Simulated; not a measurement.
Computed results, one entry a study.

### The 1T-PtSSe bilayer (AA) between two gates

The cell holds 6 atoms: 2 Se, 2 Pt and 2 S. Its edges and angles: a = 3.647 Å, b = 3.647 Å, c = 44.697 Å, α = 90.0°, β = 90.0°, γ = 120.0°. Regions: layer 1: 1T-PtSSe, 3 atoms (1 Se, 1 Pt and 1 S); layer 2: 1T-PtSSe, 3 atoms (1 Se, 1 Pt and 1 S). Vacuum lies along c.

```xyz
6
Lattice="3.6466 0.0000 0.0000 -1.8233 3.1581 0.0000 0.0000 0.0000 44.6968" Properties=species:S:1:pos:R:3
Se    1.8233    1.0527   18.6500
Pt    0.0000    0.0000   20.0013
S     0.0000    2.1054   21.1904
Se    1.8233    1.0527   23.5164
Pt    0.0000    0.0000   24.8307
S     0.0000    2.1054   26.0468
```

```yaml
method: plane-wave DFT, PBE-D3(BJ), built-in PAW (and 1 further level or step)
program: unnamed code
settings_of_one_run: cutoff 420 eV, 24×24×1 k-mesh, Fermi-Dirac occupations, smearing width 0.02585 eV, 2 layers, stack 1T-PtSSe bilayer (AA), gates two, opposite, displacement field 0, PAW set soft 2, distance from the layer to a gate 5 Å
cost: 9 runs, 15 min in all on 4 threads of Arm Neoverse V1, shared host (the runs of this entry)
notes: The program’s warnings: xc potential rough in thin density. Spin-orbit coupling is left out, which matters for the bands of elements this heavy.
gap_with_uncharged_gates: 0.345 eV
electrostatic_distance_between_the_gates: 8.14 Å
geometric_distance_between_the_gates: 17.4 Å
gap_at_3p62_v_nm: 0.301 eV
```

The gap goes from 0.35 to 0.30 eV at 3.6 V/nm. The layers screen the field: the voltage is that of a vacuum gap 9.3 Å narrower than the real distance.

[Logs are printed without paths, hosts, clocks, repeated set-up lines and the standing remarks that a program may print on its own settings, such as how far it seeks lower states.]

[Hosts, paths, dates, database ids (printed as entryN), source tags and the programs' standing remarks are cut or masked in the printed files.]

[Maps of the electrostatic potential energy from the program leave out the sawtooth potential of an applied field or a dipole correction, so their vacuum need not be flat; planar profiles and work functions include it.]
